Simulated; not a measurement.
Records of electronic-structure calculations.

## Fe(110) / 6.5 Å vacuum / Fe(110) under bias

The cell holds 24 atoms: 24 Fe. Its edges and angles: a = 2.482 Å, b = 2.482 Å, c = 65.092 Å, α = 90.0°, β = 90.0°, γ = 109.5°. It derives from Fe. Regions: left lead, 12 atoms (12 Fe); right lead, 12 atoms (12 Fe). Vacuum lies along c.

```yaml
method: plane-wave DFT, PBE, PAW files, collinear spin; density and current solved under bias between two reservoirs (Landauer), atoms on ideal sites; PAW set soft_1
program: unnamed code
settings_of_one_run: cutoff 420 eV, 8×8×1 k-mesh, Fermi-Dirac occupations, smearing width 0.1 eV, left face Fe(110), right face Fe(110), gap 6.5 A, plane to plane, alignment parallel, PAW set soft 1, starting moments on Fe, summing to 72 μB
cost: 2 runs, 59 min in all on 8 threads of Arm Neoverse V2, shared host (the runs of this entry)
notes: The run is spin-polarised, with a total moment of 56.20 μB a cell (absolute 59.10). The program’s warnings: xc potential rough in thin density. The program’s estimate of what unresolved edges and levels may hide is 0.21 times the current at worst; it passes a fifth at 0.2 V, so those currents, and ratios taken from them, are uncertain by as much. One magnetic start was tried for each arrangement, and the two spins conduct in parallel without mixing.
conductance_at_0_v: 1.5e13 S/m²
current_density_at_0p2_v: 2.72e12 A/m²
current_density_at_0p5_v: 5.43e12 A/m²
current_density_at_1_v: 6.37e12 A/m²
voltage_drop_at_1_v: 0.993 V
```

The junction passes 6.4e12 A/m² at 1 V and has a conductance of 1.5e13 S/m² at 0 V. With 0.011 G0 per surface cell the junction is in the tunnelling regime.

[Logs are printed without paths, hosts, clocks, repeated set-up lines and the standing remarks that a program may print on its own settings, such as how far it seeks lower states.]

[Hosts, paths, dates, database ids (printed as entryN), source tags and the programs' standing remarks are cut or masked in the printed files.]
